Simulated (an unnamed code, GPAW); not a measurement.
# A 6-layer slab of Y(0001): converging a work function, part 2 of 3

Wanted: a convergence study on the slab a 6-layer slab of Y(0001).

GPAW 26.7.0 and the unnamed code; unnamed-code plane waves; slab in vacuum with a dipole correction, relaxation (the session's first sound run).

So far, upper work function (eV): step 2 (relaxing the atoms) 3.35.

### Step 3. Plane waves, PBE

The work function is the vacuum plateau of the electrostatic potential less the Fermi level; a dipole layer lets the two faces have plateaus of their own.

This step: GPAW, PAW setups; slab in vacuum (GPAW 26.7.0).

run.py reads:

```python
import json
import numpy as np
from ase import Atoms
from gpaw import GPAW, PW

slab = Atoms(
    ['Y', 'Y', 'Y', 'Y', 'Y', 'Y'],
    positions=[
        [3.65000, 2.10733, 7.00000],
        [0.00000, 0.00000, 9.86707],
        [3.65000, 2.10733, 12.73415],
        [0.00000, -0.00000, 15.58251],
        [3.65000, 2.10733, 18.45830],
        [0.00000, -0.00000, 21.23317]],
    cell=[[3.65, 0.0, 0.0], [1.825, 3.16099, 0.0], [0.0, 0.0, 28.33538]],
    pbc=[True, True, False])

slab.calc = GPAW(mode=PW(400), xc='PBE', kpts={'size': (10, 10, 1), 'gamma': True},
                 occupations={'name': 'fermi-dirac', 'width': 0.1}, nbands='160%',
                 convergence={'density': 1e-05}, maxiter=200,
                 poissonsolver={'dipolelayer': 'xy'},
                 symmetry={'tolerance': 1e-3}, txt='slab.txt')
result = {}
energy = slab.get_potential_energy()
fermi = slab.calc.get_fermi_level()
v = slab.calc.get_electrostatic_potential().mean((0, 1)) - fermi
n = slab.calc.get_pseudo_density().mean((0, 1))
L = slab.cell[2, 2]
z = np.arange(len(v)) * L / len(v)
low, high = slab.positions[:, 2].min(), slab.positions[:, 2].max()
below, above = np.interp([low - 4.8, high + 4.8], z, v)
slopes = [np.interp(x, z, np.gradient(v, z)) for x in (low - 4.8, high + 4.8)]
eps = np.array([[slab.calc.get_eigenvalues(k, s) for k in range(len(slab.calc.get_ibz_k_points()))]
                for s in range(slab.calc.get_number_of_spins())]) - fermi
top, bottom = eps[eps < 0].max(), eps[eps > 0].min()
dipole = slab.get_dipole_moment()[2]
print(f'energy {energy:.4f} eV, Fermi level {fermi:.4f} eV, dipole {dipole:.5f} e A')
print(f'potential 4.8 A off the faces, from the Fermi level: lower {below:.4f} eV, upper {above:.4f} eV')
print(f'slope of the potential there: lower {slopes[0]:.5f}, upper {slopes[1]:.5f} eV/A')
print(f'nearest levels on the mesh: {top:.4f} and {bottom:.4f} eV')
print('magnetic moment', round(slab.get_magnetic_moment(), 3))
result.update(energy=energy, fermi=fermi, dipole=dipole, below=below, above=above, slopes=slopes, edges=[top, bottom],
              z=z.tolist(), v=v.tolist(), n=n.tolist(), positions=slab.positions.tolist(),
              forces=slab.get_forces(apply_constraint=False).tolist(), moments=slab.get_magnetic_moments().tolist())
json.dump(result, open('result.json', 'w'))
```

Run with:

```bash
OMP_NUM_THREADS=1 OPENBLAS_NUM_THREADS=1 python run.py
```

Log:

```text
energy -26.6507 eV, Fermi level 2.6764 eV, dipole 0.00107 e A
potential 4.8 A off the faces, from the Fermi level: lower 3.3715 eV, upper 3.3546 eV
slope of the potential there: lower -0.00638, upper 0.00650 eV/A
nearest levels on the mesh: -0.0051 and 0.0082 eV
magnetic moment 0.0
```

Numbers from this step:

| Quantity | Value |
| --- | --- |
| dipole along the normal | 0.001070 e·Å |
| levels nearest the Fermi level on the mesh | -0.005087, 0.008164 eV from the Fermi level |
| upper work function | 3.355 eV |

The electrostatic potential energy of an electron (without an applied field's), less the Fermi level, planar mean oscillates, so the rows of the table below give means over windows of 2.83 Å about each position, cut where the curve ends. Its maxima inside the range that stand out by 2 % of the span (Å: eV): 8.4: 0.923, 11.3: 0.750, 14.2: 0.741, 17.0: 0.771, 19.8: 0.612. Its minima: 7.0: -17.7, 9.9: -17.3, 12.7: -17.3, 15.5: -17.3, 18.5: -17.2, 21.2: -17.6.

Table of electrostatic potential energy of an electron (without an applied field's), less the Fermi level, planar mean by z; means over each step:

z (Å), electrostatic potential energy of an electron (without an applied field's), less the Fermi level, planar mean (eV) and a bar from the least value:
```
     1.42        3.4 ##############################
     4.25        2.8 ############################
     7.08       -6.8 
     9.91       -6.4 #
    12.73       -6.5 #
    15.57       -6.5 #
    18.39       -6.4 #
    21.23       -6.8 
    24.05        2.9 #############################
    26.88        3.4 ##############################
```

The pseudo valence density, planar mean oscillates, so the rows of the table below give means over windows of 2.94 Å about each position, cut where the curve ends. Its maxima inside the range that stand out by 2 % of the span (Å: e/Å³): 6.9: 0.781, 9.9: 0.796, 12.8: 0.781, 15.5: 0.787, 18.5: 0.796, 21.2: 0.793. Its minima: 8.4: 0.102, 11.3: 0.0997, 14.1: 0.103, 17.0: 0.0985, 19.9: 0.112.

The pseudo valence density, planar mean by z; means over each step:

z (Å), pseudo valence density, planar mean (e/Å³) and a bar:
```
     1.47      0.000 
     4.41      0.014 #
     7.35      0.325 #############################
    10.29      0.328 #############################
    13.23      0.329 #############################
    16.17      0.328 #############################
    19.11      0.338 ##############################
    22.05      0.282 #########################
    24.99      0.002 
    27.93      0.000
```

Force by atom:

```csv
atom,x (eV/Å),y (eV/Å),z (eV/Å),size
Y1,0.000,0.000,0.175,0.175
Y2,0.000,0.000,-0.177,0.177
Y3,0.000,0.000,0.004,0.004
Y4,0.000,0.000,0.000,0.000
Y5,0.000,0.000,-0.003,0.003
Y6,0.000,0.000,-0.004,0.004
```

The potential is flat to 0.007 eV/Å where it is read, so the vacuum is wide enough. The geometry is the other program's minimum; here the largest force on a free atom is 0.0037 eV/Å.

### Step 4. Cutoff 200

The cutoff limits how sharply the smooth valence waves can vary, which tells mostly near the atoms.

run.py: that of step 3 with these lines changed.

```diff
@@ -17,3 +17,3 @@
 
-slab.calc = GPAW(mode=PW(400), xc='PBE', kpts={'size': (10, 10, 1), 'gamma': True},
+slab.calc = GPAW(mode=PW(200), xc='PBE', kpts={'size': (10, 10, 1), 'gamma': True},
                  occupations={'name': 'fermi-dirac', 'width': 0.1}, nbands='160%',
```

Log:

```text
energy -24.6369 eV, Fermi level 2.6847 eV, dipole 0.00104 e A
potential 4.8 A off the faces, from the Fermi level: lower 3.3717 eV, upper 3.3567 eV
slope of the potential there: lower -0.00688, upper 0.00725 eV/A
nearest levels on the mesh: -0.0063 and 0.0061 eV
magnetic moment 0.0
```

The run finished. A setting was moved off its sound value on purpose, so it serves as a test and not as the result.

The fault put into the input: a cutoff under that of the base run: the energy of the cell lies 2.0 eV from the base value (ecut = 200).

The two runs compared:

```csv
quantity,this run,sound run,difference
upper work function (eV),3.3567,3.3546,0.00214
lower work function (eV),3.3717,3.3715,1.7e-4
```

### Step 5. Cutoff 300

The cutoff limits how sharply the smooth valence waves can vary, which tells mostly near the atoms.

run.py: that of step 4 with these lines changed.

```diff
@@ -17,3 +17,3 @@
 
-slab.calc = GPAW(mode=PW(200), xc='PBE', kpts={'size': (10, 10, 1), 'gamma': True},
+slab.calc = GPAW(mode=PW(300), xc='PBE', kpts={'size': (10, 10, 1), 'gamma': True},
                  occupations={'name': 'fermi-dirac', 'width': 0.1}, nbands='160%',
```

Log:

```text
energy -26.4122 eV, Fermi level 2.6775 eV, dipole 0.00106 e A
potential 4.8 A off the faces, from the Fermi level: lower 3.3730 eV, upper 3.3568 eV
slope of the potential there: lower -0.00644, upper 0.00662 eV/A
nearest levels on the mesh: -0.0051 and 0.0083 eV
magnetic moment 0.0
```

The run finished. A setting was moved off its sound value on purpose, so it serves as a test and not as the result.

The fault put into the input: a cutoff under that of the base run: the energy of the cell lies 0.24 eV from the base value (ecut = 300).

The two runs compared:

```csv
quantity,this run,sound run,difference
upper work function (eV),3.3568,3.3546,0.00221
lower work function (eV),3.3730,3.3715,0.00151
```

### Step 6. Cutoff 700: ecut = 700

The cutoff limits how sharply the smooth valence waves can vary, which tells mostly near the atoms.

run.py: that of step 5 with these lines changed.

```diff
@@ -17,3 +17,3 @@
 
-slab.calc = GPAW(mode=PW(300), xc='PBE', kpts={'size': (10, 10, 1), 'gamma': True},
+slab.calc = GPAW(mode=PW(700), xc='PBE', kpts={'size': (10, 10, 1), 'gamma': True},
                  occupations={'name': 'fermi-dirac', 'width': 0.1}, nbands='160%',
```

Log:

```text
energy -26.7717 eV, Fermi level 2.6766 eV, dipole 0.00105 e A
potential 4.8 A off the faces, from the Fermi level: lower 3.3706 eV, upper 3.3543 eV
slope of the potential there: lower -0.00636, upper 0.00651 eV/A
nearest levels on the mesh: -0.0049 and 0.0083 eV
magnetic moment 0.0
```

Numbers from this step:

* dipole along the normal: 0.001053 e·Å
* levels nearest the Fermi level on the mesh: -0.004928, 0.008276 eV from the Fermi level
* upper work function: 3.354 eV
* lower work function: 3.371 eV

The electrostatic potential energy of an electron (without an applied field's), less the Fermi level, planar mean oscillates, so the rows of the table below give means over windows of 2.83 Å about each position, cut where the curve ends. Its maxima inside the range that stand out by 2 % of the span (Å: eV): 8.4: 0.935, 11.3: 0.750, 14.2: 0.741, 17.0: 0.772, 19.8: 0.612. Its minima: 7.0: -17.7, 9.8: -17.0, 12.8: -17.2, 15.6: -17.3, 18.5: -17.2, 21.3: -17.5.

Table of electrostatic potential energy of an electron (without an applied field's), less the Fermi level, planar mean by z; means over each step:

```csv
z (Å),"electrostatic potential energy of an electron (without an applied field's), less the Fermi level, planar mean (eV)"
1.42,3.37
4.25,2.83
7.08,-6.77
9.91,-6.39
12.73,-6.47
15.57,-6.48
18.39,-6.38
21.23,-6.78
24.05,2.88
26.88,3.36
```

The pseudo valence density, planar mean oscillates, so the rows of the table below give means over windows of 2.91 Å about each position, cut where the curve ends. Its maxima inside the range that stand out by 2 % of the span (Å: e/Å³): 7.0: 0.792, 9.9: 0.796, 12.8: 0.786, 15.5: 0.791, 18.5: 0.797, 21.2: 0.796. Its minima: 8.4: 0.102, 11.3: 0.0997, 14.1: 0.103, 17.0: 0.0985, 19.9: 0.111.

The pseudo valence density, planar mean by z; means over each step:

z (Å), pseudo valence density, planar mean (e/Å³) and a bar:
```
     1.46      0.000 
     4.37      0.013 #
     7.28      0.326 #############################
    10.19      0.329 #############################
    13.10      0.330 ##############################
    16.01      0.329 #############################
    18.91      0.335 ##############################
    21.83      0.301 ###########################
    24.73      0.003 
    27.65      0.000
```

Force by atom:

```csv
atom,x (eV/Å),y (eV/Å),z (eV/Å),size
Y1,0.000,0.000,0.177,0.177
Y2,0.000,0.000,-0.176,0.176
Y3,0.000,0.000,0.005,0.005
Y4,0.000,0.000,0.001,0.001
Y5,0.000,0.000,-0.002,0.002
Y6,0.000,0.000,-0.004,0.004
```

The upper face's work function is 3.354 eV, against 3.355 eV in the first plane-wave PBE run at this geometry.

### Step 7. K mesh 3×3

The mesh in the plane samples the bands: a metal's Fermi level needs it dense, and band edges must lie on it.

run.py: that of step 6 with these lines changed.

```diff
@@ -17,3 +17,3 @@
 
-slab.calc = GPAW(mode=PW(700), xc='PBE', kpts={'size': (10, 10, 1), 'gamma': True},
+slab.calc = GPAW(mode=PW(400), xc='PBE', kpts={'size': (3, 3, 1), 'gamma': True},
                  occupations={'name': 'fermi-dirac', 'width': 0.1}, nbands='160%',
```

Log:

```text
energy -26.4729 eV, Fermi level 2.6312 eV, dipole 0.00051 e A
potential 4.8 A off the faces, from the Fermi level: lower 3.4340 eV, upper 3.4260 eV
slope of the potential there: lower -0.00629, upper 0.00634 eV/A
nearest levels on the mesh: -0.0194 and 0.0929 eV
magnetic moment 0.0
```

The run finished with changed settings (kpts = [3, 3]); it serves as a test.

Side by side:

```csv
quantity,this run,sound run,difference
upper work function (eV),3.4260,3.3546,0.0714
lower work function (eV),3.4340,3.3715,0.0625
```

The two runs differ clearly in the upper work function: 3.43 eV against 3.35 eV.

### Step 8. K mesh 6×6

The mesh in the plane samples the bands: a metal's Fermi level needs it dense, and band edges must lie on it.

run.py: that of step 7 with these lines changed.

```diff
@@ -17,3 +17,3 @@
 
-slab.calc = GPAW(mode=PW(400), xc='PBE', kpts={'size': (3, 3, 1), 'gamma': True},
+slab.calc = GPAW(mode=PW(400), xc='PBE', kpts={'size': (6, 6, 1), 'gamma': True},
                  occupations={'name': 'fermi-dirac', 'width': 0.1}, nbands='160%',
```

Log:

```text
energy -26.6722 eV, Fermi level 2.6813 eV, dipole 0.00101 e A
potential 4.8 A off the faces, from the Fermi level: lower 3.3729 eV, upper 3.3569 eV
slope of the potential there: lower -0.00662, upper 0.00670 eV/A
nearest levels on the mesh: -0.0126 and 0.0557 eV
magnetic moment 0.0
```

The run finished with changed settings (kpts = [6, 6]); it serves as a test.

Side by side:

```csv
quantity,this run,sound run,difference
upper work function (eV),3.3569,3.3546,0.00229
lower work function (eV),3.3729,3.3715,0.00133
```

### Step 9. K mesh 15×15: kpts = [15, 15]

The mesh in the plane samples the bands: a metal's Fermi level needs it dense, and band edges must lie on it.

run.py: that of step 8 with these lines changed.

```diff
@@ -17,3 +17,3 @@
 
-slab.calc = GPAW(mode=PW(400), xc='PBE', kpts={'size': (6, 6, 1), 'gamma': True},
+slab.calc = GPAW(mode=PW(400), xc='PBE', kpts={'size': (15, 15, 1), 'gamma': True},
                  occupations={'name': 'fermi-dirac', 'width': 0.1}, nbands='160%',
```

Log:

```text
energy -26.6485 eV, Fermi level 2.6762 eV, dipole 0.00102 e A
potential 4.8 A off the faces, from the Fermi level: lower 3.3712 eV, upper 3.3549 eV
slope of the potential there: lower -0.00636, upper 0.00648 eV/A
nearest levels on the mesh: -0.0011 and 0.0083 eV
magnetic moment 0.0
```

This step gave:

```
dipole along the normal                    : 0.001024 e·Å
levels nearest the Fermi level on the mesh : -0.001141, 0.008299 eV from the Fermi level
upper work function                        : 3.355 eV
```

The upper face's work function is 3.355 eV, against 3.355 eV in the first plane-wave PBE run at this geometry.

### Step 10. Scheme Fermi-Dirac, smearing 0.3

Smearing changes the occupations near the Fermi level, and with them the level itself. Smearing helps the SCF of a metal converge, but it blurs occupations at band edges near the Fermi level.

run.py: that of step 9 with these lines changed.

```diff
@@ -17,4 +17,4 @@
 
-slab.calc = GPAW(mode=PW(400), xc='PBE', kpts={'size': (15, 15, 1), 'gamma': True},
-                 occupations={'name': 'fermi-dirac', 'width': 0.1}, nbands='160%',
+slab.calc = GPAW(mode=PW(400), xc='PBE', kpts={'size': (10, 10, 1), 'gamma': True},
+                 occupations={'name': 'fermi-dirac', 'width': 0.3}, nbands='160%',
                  convergence={'density': 1e-05}, maxiter=200,
```

Log:

```text
energy -26.8160 eV, Fermi level 2.5920 eV, dipole 0.00058 e A
potential 4.8 A off the faces, from the Fermi level: lower 3.5927 eV, upper 3.5834 eV
slope of the potential there: lower -0.00777, upper 0.00791 eV/A
nearest levels on the mesh: -0.0148 and 0.0027 eV
magnetic moment 0.0
```

Numbers from this step:

* dipole along the normal: 5.85e-4 e·Å
* levels nearest the Fermi level on the mesh: -0.01481, 0.002746 eV from the Fermi level
* upper work function: 3.583 eV
* lower work function: 3.593 eV

The upper face's work function is 3.583 eV, against 3.355 eV in the first plane-wave PBE run at this geometry.

### Step 11. Result by level

The series side by side:

```csv
no.,run,upper work function (eV),lower work function (eV)
1,pw,3.355,3.372
2,cutoff 700,3.354,3.371
3,k mesh 15×15,3.355,3.371
4,"scheme Fermi-Dirac, smearing 0.3",3.583,3.593
```

(Part 2 of 3 ends here.)

[Logs are printed without paths, hosts, clocks, repeated set-up lines and the standing remarks that a program may print on its own settings, such as how far it seeks lower states.]

[Hosts, paths, dates, database ids (printed as entryN), source tags and the programs' standing remarks are cut or masked in the printed files.]
